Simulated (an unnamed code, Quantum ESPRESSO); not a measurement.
# Evanescent states of CaF2, fluorite type, lattice constant set to 5.39 Å, part 2 of 4

Wanted: the complex band structure of CaF2, fluorite type, lattice constant set to 5.39 Å, as for a tunnel barrier.

Quantum ESPRESSO 7.5; plane-wave DFT, LDA, GBRV ultrasoft pseudopotentials; cross-check by the unnamed code with PAW datasets.

So far. Step 2 (Self-consistent run): The run needed 10 iterations to bring the estimated error under 1e-09 Ry.

## 3. Complex bands with pwcond.x

Level of this step: complex band structure by pwcond; plane-wave DFT, LDA, GBRV ultrasoft pseudopotentials (Quantum ESPRESSO).

ikind = 0 solves one period of the crystal for all kz, real and complex, at each energy and k across. ewind and epsproj trim the two-dimensional plane-wave basis; nz1 sets the subslabs.

cbs.in reads:

```
&inputcond
  outdir = './out'
  prefixl = 'scf'
  band_file = 'cbs'
  ikind = 0
  ewind = 4.0
  epsproj = 1e-05
  nz1 = 7
  energy0 = 8.96
  denergy = -0.28
/
4
  0.00000000 0.00000000 1.00000000
  0.50000000 0.00000000 1.00000000
  0.50000000 0.50000000 1.00000000
  0.25000000 0.00000000 1.00000000
40
```

Run with:

```sh
$ OMP_NUM_THREADS=1 mpirun -n 2 pwcond.x -in cbs.in > cbs.out
```

Log:

```text
[banner, memory and clock lines left out]
Program PWCOND v.7.5 starts

          URL

     ./out/scf.save/

     IMPORTANT: XC functional enforced from input :
     Exchange-correlation= PZ
                           (   1   1   0   0   0   0   0)
     Any further DFT definition will be discarded
     Please, verify this is what you really want

     Check: negative core charge=   -0.000001
     Reading collected, re-writing distributed wavefunctions

===== INPUT FILE containing the left lead =====

     GEOMETRY:

     lattice parameter (alat)  =       7.2023  a.u.
     the volume                =     528.3636 (a.u.)^3
     the cross section         =      51.8735 (a.u.)^2
     l of the unit cell        =       1.4142 (alat)
     number of atoms/cell      =            6
     number of atomic types    =            2

     crystal axes: (cart. coord. in units of alat)
               a(1) = (  1.0000  0.0000  0.0000 )
               a(2) = (  0.0000  1.0000  0.0000 )
               a(3) = (  0.0000  0.0000  1.4142 )

   Cartesian axes

     site n.     atom                  positions (alat units)
          1        Ca     tau(  1)=(  0.0000  0.0000  1.4142  )
          2        F      tau(  2)=(  0.5000  0.0000  0.3536  )
          3        F      tau(  3)=(  0.0000  0.5000  0.3536  )
          4        Ca     tau(  4)=(  0.5000  0.5000  0.7071  )
          5        F      tau(  5)=(  0.5000  0.0000  1.0607  )
          6        F      tau(  6)=(  0.0000  0.5000  1.0607  )

     nr1s                      =           30
     nr2s                      =           30
     nr3s                      =           45
     nr1sx                     =           30
     nr2sx                     =           30
     nr3sx                     =           45
     nr1                       =           36
     nr2                       =           36
     nr3                       =           45
     nr1x                      =           36
     nr2x                      =           36
     nr3x                      =           45

 _______________________________
  Radii of nonlocal spheres:

     type       ibeta     ang. mom.          radius (alat units)
       Ca         1         0                    0.2794
       Ca         2         0                    0.2794
       Ca         3         1                    0.2794
       Ca         4         1                    0.2794
       Ca         5         2                    0.2794
       Ca         6         2                    0.2794
       F          1         0                    0.1960
       F          2         0                    0.1960
       F          3         1                    0.1960
       F          4         1                    0.1960
----- General information -----

----- Complex band structure calculation -----

     nrx                       =           30
     nry                       =           30
     nz1                       =            7

     energy0               =         9.0E+00
     denergy               =        -2.8E-01
     nenergy               =         40
     ecut2d                =         4.0E+01
     ewind                 =         4.0E+00
     epsproj               =         1.0E-05

     number of k_|| points=    4
                       cryst. coord.
        k(    1) = (   0.0000000   0.0000000), wk =   0.2500000
        k(    2) = (   0.5000000   0.0000000), wk =   0.2500000
        k(    3) = (   0.5000000   0.5000000), wk =   0.2500000
        k(    4) = (   0.2500000   0.0000000), wk =   0.2500000
----- Information about left lead -----

     nocros                   =           18
     noins                    =           50
     norb                     =           86
     norbf                    =           86
     nrz                      =           45

      iorb      type   ibeta   ang. mom.   m       position (alat)
        1        1       1        0        1   taunew(   1)=(  0.0000  0.0000  0.0000)
        2        1       2        0        1   taunew(   2)=(  0.0000  0.0000  0.0000)
        3        1       3        1        1   taunew(   3)=(  0.0000  0.0000  0.0000)
        4        1       3        1        2   taunew(   4)=(  0.0000  0.0000  0.0000)
        5        1       3        1        3   taunew(   5)=(  0.0000  0.0000  0.0000)
        6        1       4        1        1   taunew(   6)=(  0.0000  0.0000  0.0000)
        7        1       4        1        2   taunew(   7)=(  0.0000  0.0000  0.0000)
        8        1       4        1        3   taunew(   8)=(  0.0000  0.0000  0.0000)
        9        1       5        2        1   taunew(   9)=(  0.0000  0.0000  0.0000)
       10        1       5        2        2   taunew(  10)=(  0.0000  0.0000  0.0000)
       11        1       5        2        3   taunew(  11)=(  0.0000  0.0000  0.0000)
       12        1       5        2        4   taunew(  12)=(  0.0000  0.0000  0.0000)
       13        1       5        2        5   taunew(  13)=(  0.0000  0.0000  0.0000)
       14        1       6        2        1   taunew(  14)=(  0.0000  0.0000  0.0000)
       15        1       6        2        2   taunew(  15)=(  0.0000  0.0000  0.0000)
       16        1       6        2        3   taunew(  16)=(  0.0000  0.0000  0.0000)
       17        1       6        2        4   taunew(  17)=(  0.0000  0.0000  0.0000)
       18        1       6        2        5   taunew(  18)=(  0.0000  0.0000  0.0000)
       19        2       1        0        1   taunew(  19)=(  0.5000  0.0000  0.3536)
       20        2       2        0        1   taunew(  20)=(  0.5000  0.0000  0.3536)
       21        2       3        1        1   taunew(  21)=(  0.5000  0.0000  0.3536)
       22        2       3        1        2   taunew(  22)=(  0.5000  0.0000  0.3536)
       23        2       3        1        3   taunew(  23)=(  0.5000  0.0000  0.3536)
       24        2       4        1        1   taunew(  24)=(  0.5000  0.0000  0.3536)
       25        2       4        1        2   taunew(  25)=(  0.5000  0.0000  0.3536)
       26        2       4        1        3   taunew(  26)=(  0.5000  0.0000  0.3536)
       27        2       1        0        1   taunew(  27)=(  0.0000  0.5000  0.3536)
       28        2       2        0        1   taunew(  28)=(  0.0000  0.5000  0.3536)
       29        2       3        1        1   taunew(  29)=(  0.0000  0.5000  0.3536)
       30        2       3        1        2   taunew(  30)=(  0.0000  0.5000  0.3536)
       31        2       3        1        3   taunew(  31)=(  0.0000  0.5000  0.3536)
       32        2       4        1        1   taunew(  32)=(  0.0000  0.5000  0.3536)
       33        2       4        1        2   taunew(  33)=(  0.0000  0.5000  0.3536)
       34        2       4        1        3   taunew(  34)=(  0.0000  0.5000  0.3536)
       35        1       1        0        1   taunew(  35)=(  0.5000  0.5000  0.7071)
       36        1       2        0        1   taunew(  36)=(  0.5000  0.5000  0.7071)
       37        1       3        1        1   taunew(  37)=(  0.5000  0.5000  0.7071)
       38        1       3        1        2   taunew(  38)=(  0.5000  0.5000  0.7071)
       39        1       3        1        3   taunew(  39)=(  0.5000  0.5000  0.7071)
       40        1       4        1        1   taunew(  40)=(  0.5000  0.5000  0.7071)
       41        1       4        1        2   taunew(  41)=(  0.5000  0.5000  0.7071)
       42        1       4        1        3   taunew(  42)=(  0.5000  0.5000  0.7071)
       43        1       5        2        1   taunew(  43)=(  0.5000  0.5000  0.7071)
       44        1       5        2        2   taunew(  44)=(  0.5000  0.5000  0.7071)
       45        1       5        2        3   taunew(  45)=(  0.5000  0.5000  0.7071)
       46        1       5        2        4   taunew(  46)=(  0.5000  0.5000  0.7071)
       47        1       5        2        5   taunew(  47)=(  0.5000  0.5000  0.7071)
       48        1       6        2        1   taunew(  48)=(  0.5000  0.5000  0.7071)
       49        1       6        2        2   taunew(  49)=(  0.5000  0.5000  0.7071)
       50        1       6        2        3   taunew(  50)=(  0.5000  0.5000  0.7071)
       51        1       6        2        4   taunew(  51)=(  0.5000  0.5000  0.7071)
       52        1       6        2        5   taunew(  52)=(  0.5000  0.5000  0.7071)
       53        2       1        0        1   taunew(  53)=(  0.5000  0.0000  1.0607)
       54        2       2        0        1   taunew(  54)=(  0.5000  0.0000  1.0607)
       55        2       3        1        1   taunew(  55)=(  0.5000  0.0000  1.0607)
       56        2       3        1        2   taunew(  56)=(  0.5000  0.0000  1.0607)
       57        2       3        1        3   taunew(  57)=(  0.5000  0.0000  1.0607)
       58        2       4        1        1   taunew(  58)=(  0.5000  0.0000  1.0607)
       59        2       4        1        2   taunew(  59)=(  0.5000  0.0000  1.0607)
       60        2       4        1        3   taunew(  60)=(  0.5000  0.0000  1.0607)
       61        2       1        0        1   taunew(  61)=(  0.0000  0.5000  1.0607)
       62        2       2        0        1   taunew(  62)=(  0.0000  0.5000  1.0607)
       63        2       3        1        1   taunew(  63)=(  0.0000  0.5000  1.0607)
       64        2       3        1        2   taunew(  64)=(  0.0000  0.5000  1.0607)
       65        2       3        1        3   taunew(  65)=(  0.0000  0.5000  1.0607)
       66        2       4        1        1   taunew(  66)=(  0.0000  0.5000  1.0607)
       67        2       4        1        2   taunew(  67)=(  0.0000  0.5000  1.0607)
       68        2       4        1        3   taunew(  68)=(  0.0000  0.5000  1.0607)
       69        1       1        0        1   taunew(  69)=(  0.0000  0.0000  1.4142)
       70        1       2        0        1   taunew(  70)=(  0.0000  0.0000  1.4142)
       71        1       3        1        1   taunew(  71)=(  0.0000  0.0000  1.4142)
       72        1       3        1        2   taunew(  72)=(  0.0000  0.0000  1.4142)
       73        1       3        1        3   taunew(  73)=(  0.0000  0.0000  1.4142)
       74        1       4        1        1   taunew(  74)=(  0.0000  0.0000  1.4142)
       75        1       4        1        2   taunew(  75)=(  0.0000  0.0000  1.4142)
       76        1       4        1        3   taunew(  76)=(  0.0000  0.0000  1.4142)
       77        1       5        2        1   taunew(  77)=(  0.0000  0.0000  1.4142)
       78        1       5        2        2   taunew(  78)=(  0.0000  0.0000  1.4142)
       79        1       5        2        3   taunew(  79)=(  0.0000  0.0000  1.4142)
       80        1       5        2        4   taunew(  80)=(  0.0000  0.0000  1.4142)
       81        1       5        2        5   taunew(  81)=(  0.0000  0.0000  1.4142)
       82        1       6        2        1   taunew(  82)=(  0.0000  0.0000  1.4142)
       83        1       6        2        2   taunew(  83)=(  0.0000  0.0000  1.4142)
       84        1       6        2        3   taunew(  84)=(  0.0000  0.0000  1.4142)
       85        1       6        2        4   taunew(  85)=(  0.0000  0.0000  1.4142)
       86        1       6        2        5   taunew(  86)=(  0.0000  0.0000  1.4142)
 ngper, shell number =          169          26
 ngper, n2d =          169         118
---  E-Ef =    8.9600000  k =    0.0000000   0.0000000
---  ie =          1  ik =          1
 Nchannels of the left tip =            0
 Right moving states:
   k1(2pi/a)   k2(2pi/a)   E-Ef (eV)
 Left moving states:
   k1(2pi/a)   k2(2pi/a)   E-Ef (eV)

---  E-Ef =    8.6800000  k =    0.0000000   0.0000000
---  ie =          2  ik =          1
 Nchannels of the left tip =            0
 Right moving states:
   k1(2pi/a)   k2(2pi/a)   E-Ef (eV)
 Left moving states:
   k1(2pi/a)   k2(2pi/a)   E-Ef (eV)
[... further energies and points left out ...]
---  E-Ef =   -1.6800000  k =    0.2500000   0.0000000
---  ie =         39  ik =          4
 Nchannels of the left tip =            3
 Right moving states:
   k1(2pi/a)   k2(2pi/a)   E-Ef (eV)
  -0.2046971   0.0000000  -1.6800000
   0.3316252  -0.0000000  -1.6800000
   0.4610420   0.0000000  -1.6800000
 Left moving states:
   k1(2pi/a)   k2(2pi/a)   E-Ef (eV)
   0.2046971   0.0000000  -1.6800000
  -0.3316252  -0.0000000  -1.6800000
  -0.4610420  -0.0000000  -1.6800000

---  E-Ef =   -1.9600000  k =    0.2500000   0.0000000
---  ie =         40  ik =          4
 Nchannels of the left tip =            3
 Right moving states:
   k1(2pi/a)   k2(2pi/a)   E-Ef (eV)
   0.3224161  -0.0000000  -1.9600000
   0.4099282  -0.0000000  -1.9600000
   0.4371060   0.0000000  -1.9600000
 Left moving states:
   k1(2pi/a)   k2(2pi/a)   E-Ef (eV)
  -0.3224161  -0.0000000  -1.9600000
  -0.4099282   0.0000000  -1.9600000
  -0.4371060   0.0000000  -1.9600000

Note: The following floating-point exceptions are signalling: IEEE_UNDERFLOW_FLAG
Note: The following floating-point exceptions are signalling: IEEE_UNDERFLOW_FLAG
```

Hardware: 2 MPI ranks of Arm Neoverse V2, shared host.

Read from the output:

* peak of the smallest κ at the zone centre: 0.507 Å⁻¹
* energy of the peak at the zone centre: 3.36 eV
* peak of the smallest κ at (1/2, 0): 0.702 Å⁻¹
* peak of the smallest κ at (1/2, 1/2): 0.859 Å⁻¹
* peak of the smallest κ at (1/4, 0): 0.599 Å⁻¹

K across = (0, 0) in the cell's reciprocal vectors; values within 0.0025 1/Å of each other count once, columns are sorted by size at each energy, a dash where no further value was kept. Table of Im kz of the slowest decaying states by energy, zero at the highest filled level of the SCF mesh:

```
energy (eV)  decay 1 (Å⁻¹)  decay 2 (Å⁻¹)  decay 3 (Å⁻¹)
      -1.96          0.941           1.35           1.37
      -1.68          0.183          0.928           1.34
      -1.40          0.388          0.901           1.33
      -1.12          0.451          0.857           1.31
      -0.84          0.448          0.791           1.30
      -0.56          0.351          0.677           1.29
      -0.28          0.247           1.27           1.28
       0.00          0.198          0.581           1.26
       0.28          0.227          0.276          0.721
       0.56          0.313           0.33          0.808
       1.12          0.403          0.419           0.92
       1.40          0.429          0.457           0.96
       1.68          0.451          0.488          0.993
       1.96          0.468          0.514           1.02
       2.24          0.482          0.536           1.05
       2.52          0.492          0.554           1.07
       2.80            0.5           0.57           1.07
       3.08          0.505          0.583           1.05
       3.36          0.507          0.594           1.03
       3.64          0.507          0.603           1.01
       3.92          0.503           0.61          0.983
       4.20          0.497          0.615          0.957
       4.48          0.488          0.618          0.929
       4.76          0.476           0.62            0.9
       5.04           0.46           0.62          0.869
       5.32           0.44          0.618          0.836
       5.60          0.415          0.615            0.8
       5.88          0.385           0.61          0.761
       6.44            0.3          0.594          0.672
       6.72          0.237          0.583          0.619
       7.00          0.138          0.557           0.57
       7.28          0.482          0.554          0.735
       7.56          0.385          0.535           0.71
       7.84          0.231          0.512          0.683
       8.12          0.485          0.652          0.746
       8.40          0.452          0.615          0.653
       8.68          0.106          0.411          0.536
       8.96          0.119           0.36          0.371
```

K across = (0, 0) in the cell's reciprocal vectors. Re kz of states that move upwards against energy, zero at the highest filled level of the SCF mesh:

```csv
energy (eV),channel 1 (Å⁻¹),channel 2 (Å⁻¹),channel 3 (Å⁻¹),channel 4 (Å⁻¹)
-1.96,-0.436,-0.436,0.313,0.523
-1.40,-0.483,0.532,-,-
-1.12,-0.541,-0.404,-,-
-0.56,-0.354,-0.222,-,-
-0.28,-0.243,-0.0467,0.490,0.490
0.00,-0.0141,-,-,-
0.28,-,-,-,-
0.56,-,-,-,-
1.12,-,-,-,-
1.40,-,-,-,-
1.96,-,-,-,-
2.52,-,-,-,-
2.80,-,-,-,-
3.36,-,-,-,-
3.64,-,-,-,-
4.20,-,-,-,-
4.48,-,-,-,-
5.04,-,-,-,-
5.60,-,-,-,-
5.88,-,-,-,-
6.44,-,-,-,-
6.72,-,-,-,-
7.28,0.145,-,-,-
7.56,0.253,-,-,-
8.12,0.240,0.406,-,-
8.40,0.454,0.487,-,-
8.96,-,-,-,-
```

K across = (1/2, 0) in the cell's reciprocal vectors; values within 0.0025 1/Å of each other count once, columns are sorted by size at each energy, a dash where no further value was kept. Table of Im kz of the slowest decaying states by energy, zero at the highest filled level of the SCF mesh:

```
energy (eV)  decay 1 (Å⁻¹)  decay 2 (Å⁻¹)  decay 3 (Å⁻¹)
      -1.96          0.472          0.475              -
      -1.68          0.142          0.152          0.175
      -1.40          0.004          0.093           1.74
      -1.12          0.143           1.73           1.80
      -0.84          0.155          0.164          0.326
      -0.56          0.441          0.444          0.524
      -0.28          0.574          0.644              -
       0.00          0.238          0.664           0.73
       0.28          0.345          0.731          0.797
       0.56          0.415          0.785           0.85
       1.12          0.511          0.866          0.929
       1.40          0.546          0.897          0.958
       1.68          0.575          0.924          0.982
       1.96            0.6          0.947           1.00
       2.24          0.621          0.966           1.01
       2.52          0.639          0.984           1.02
       2.80          0.654          0.998           1.03
       3.08          0.667           1.01           1.03
       3.36          0.678           1.02           1.03
       3.64          0.687           1.03           1.03
       3.92          0.693           1.02           1.04
       4.20          0.698           1.01           1.04
       4.48          0.701          0.993           1.05
       4.76          0.702          0.976           1.05
       5.04          0.701          0.958           1.05
       5.32          0.697          0.938           1.05
       5.60           0.69          0.918           1.05
       5.88          0.679          0.897           1.05
       6.44          0.643           0.86           1.04
       6.72          0.617          0.844           1.03
       7.00          0.584           0.83           1.02
       7.28          0.544          0.819           1.01
       7.56          0.495           0.81          0.998
       7.84          0.435          0.803           0.98
       8.12           0.36            0.8          0.957
       8.40          0.256          0.801          0.927
       8.68           0.81          0.886          0.954
       8.96          0.821          0.833          0.842
```

K across = (1/2, 1/2) in the cell's reciprocal vectors; values within 0.0025 1/Å of each other count once, columns are sorted by size at each energy, a dash where no further value was kept. The Im kz of the slowest decaying states by energy, zero at the highest filled level of the SCF mesh:

| energy (eV) | decay 1 (Å⁻¹) | decay 2 (Å⁻¹) | decay 3 (Å⁻¹) |
| --- | --- | --- | --- |
| -1.96 | 0.315 | 1.21 | 1.83 |
| -1.68 | 0.15 | 0.156 | 1.13 |
| -1.40 | 0.361 | 1.04 | - |
| -1.12 | 0.472 | 0.927 | 1.77 |
| -0.84 | 0.55 | 0.772 | - |
| -0.56 | 0.516 | 0.611 | - |
| -0.28 | 0.145 | 0.149 | 0.201 |
| 0.00 | 0.357 | 0.702 | 1.68 |
| 0.28 | 0.451 | 0.598 | 0.737 |
| 0.56 | 0.519 | 0.766 | - |
| 1.12 | 0.616 | 0.814 | 0.949 |
| 1.40 | 0.653 | 0.833 | 1.01 |
| 1.68 | 0.685 | 0.849 | 1.05 |
| 1.96 | 0.712 | 0.862 | 1.09 |
| 2.24 | 0.736 | 0.873 | 1.12 |
| 2.52 | 0.757 | 0.882 | 1.14 |
| 2.80 | 0.775 | 0.888 | 1.16 |
| 3.08 | 0.792 | 0.892 | 1.18 |
| 3.36 | 0.807 | 0.893 | 1.19 |
| 3.64 | 0.82 | 0.892 | 1.21 |
| 3.92 | 0.832 | 0.888 | 1.21 |
| 4.20 | 0.843 | 0.881 | 1.22 |
| 4.48 | 0.853 | 0.872 | 1.23 |
| 4.76 | 0.859 | 0.862 | 1.23 |
| 5.04 | 0.842 | 0.87 | 1.23 |
| 5.32 | 0.821 | 0.877 | 1.23 |
| 5.60 | 0.796 | 0.884 | 1.23 |
| 5.88 | 0.766 | 0.89 | 1.22 |
| 6.44 | 0.689 | 0.902 | 1.20 |
| 6.72 | 0.64 | 0.907 | 1.18 |
| 7.00 | 0.581 | 0.912 | 1.17 |
| 7.28 | 0.507 | 0.917 | 1.16 |
| 7.56 | 0.409 | 0.922 | 1.13 |
| 7.84 | 0.25 | 0.926 | 1.09 |
| 8.12 | 0.931 | 1.05 | 1.12 |
| 8.40 | 0.135 | 0.14 | 0.936 |
| 8.68 | 0.26 | 0.94 | 0.944 |
| 8.96 | 0.295 | 0.88 | 0.945 |

[end of part 2 of 4]

[Logs are printed without paths, hosts, clocks, repeated set-up lines and the standing remarks that a program may print on its own settings, such as how far it seeks lower states.]

[Hosts, paths, dates, database ids (printed as entryN), source tags and the programs' standing remarks are cut or masked in the printed files.]

[Maps of the electrostatic potential energy from the unnamed code leave out the sawtooth potential of an applied field or a dipole correction, so their vacuum need not be flat; planar profiles and work functions include it.]
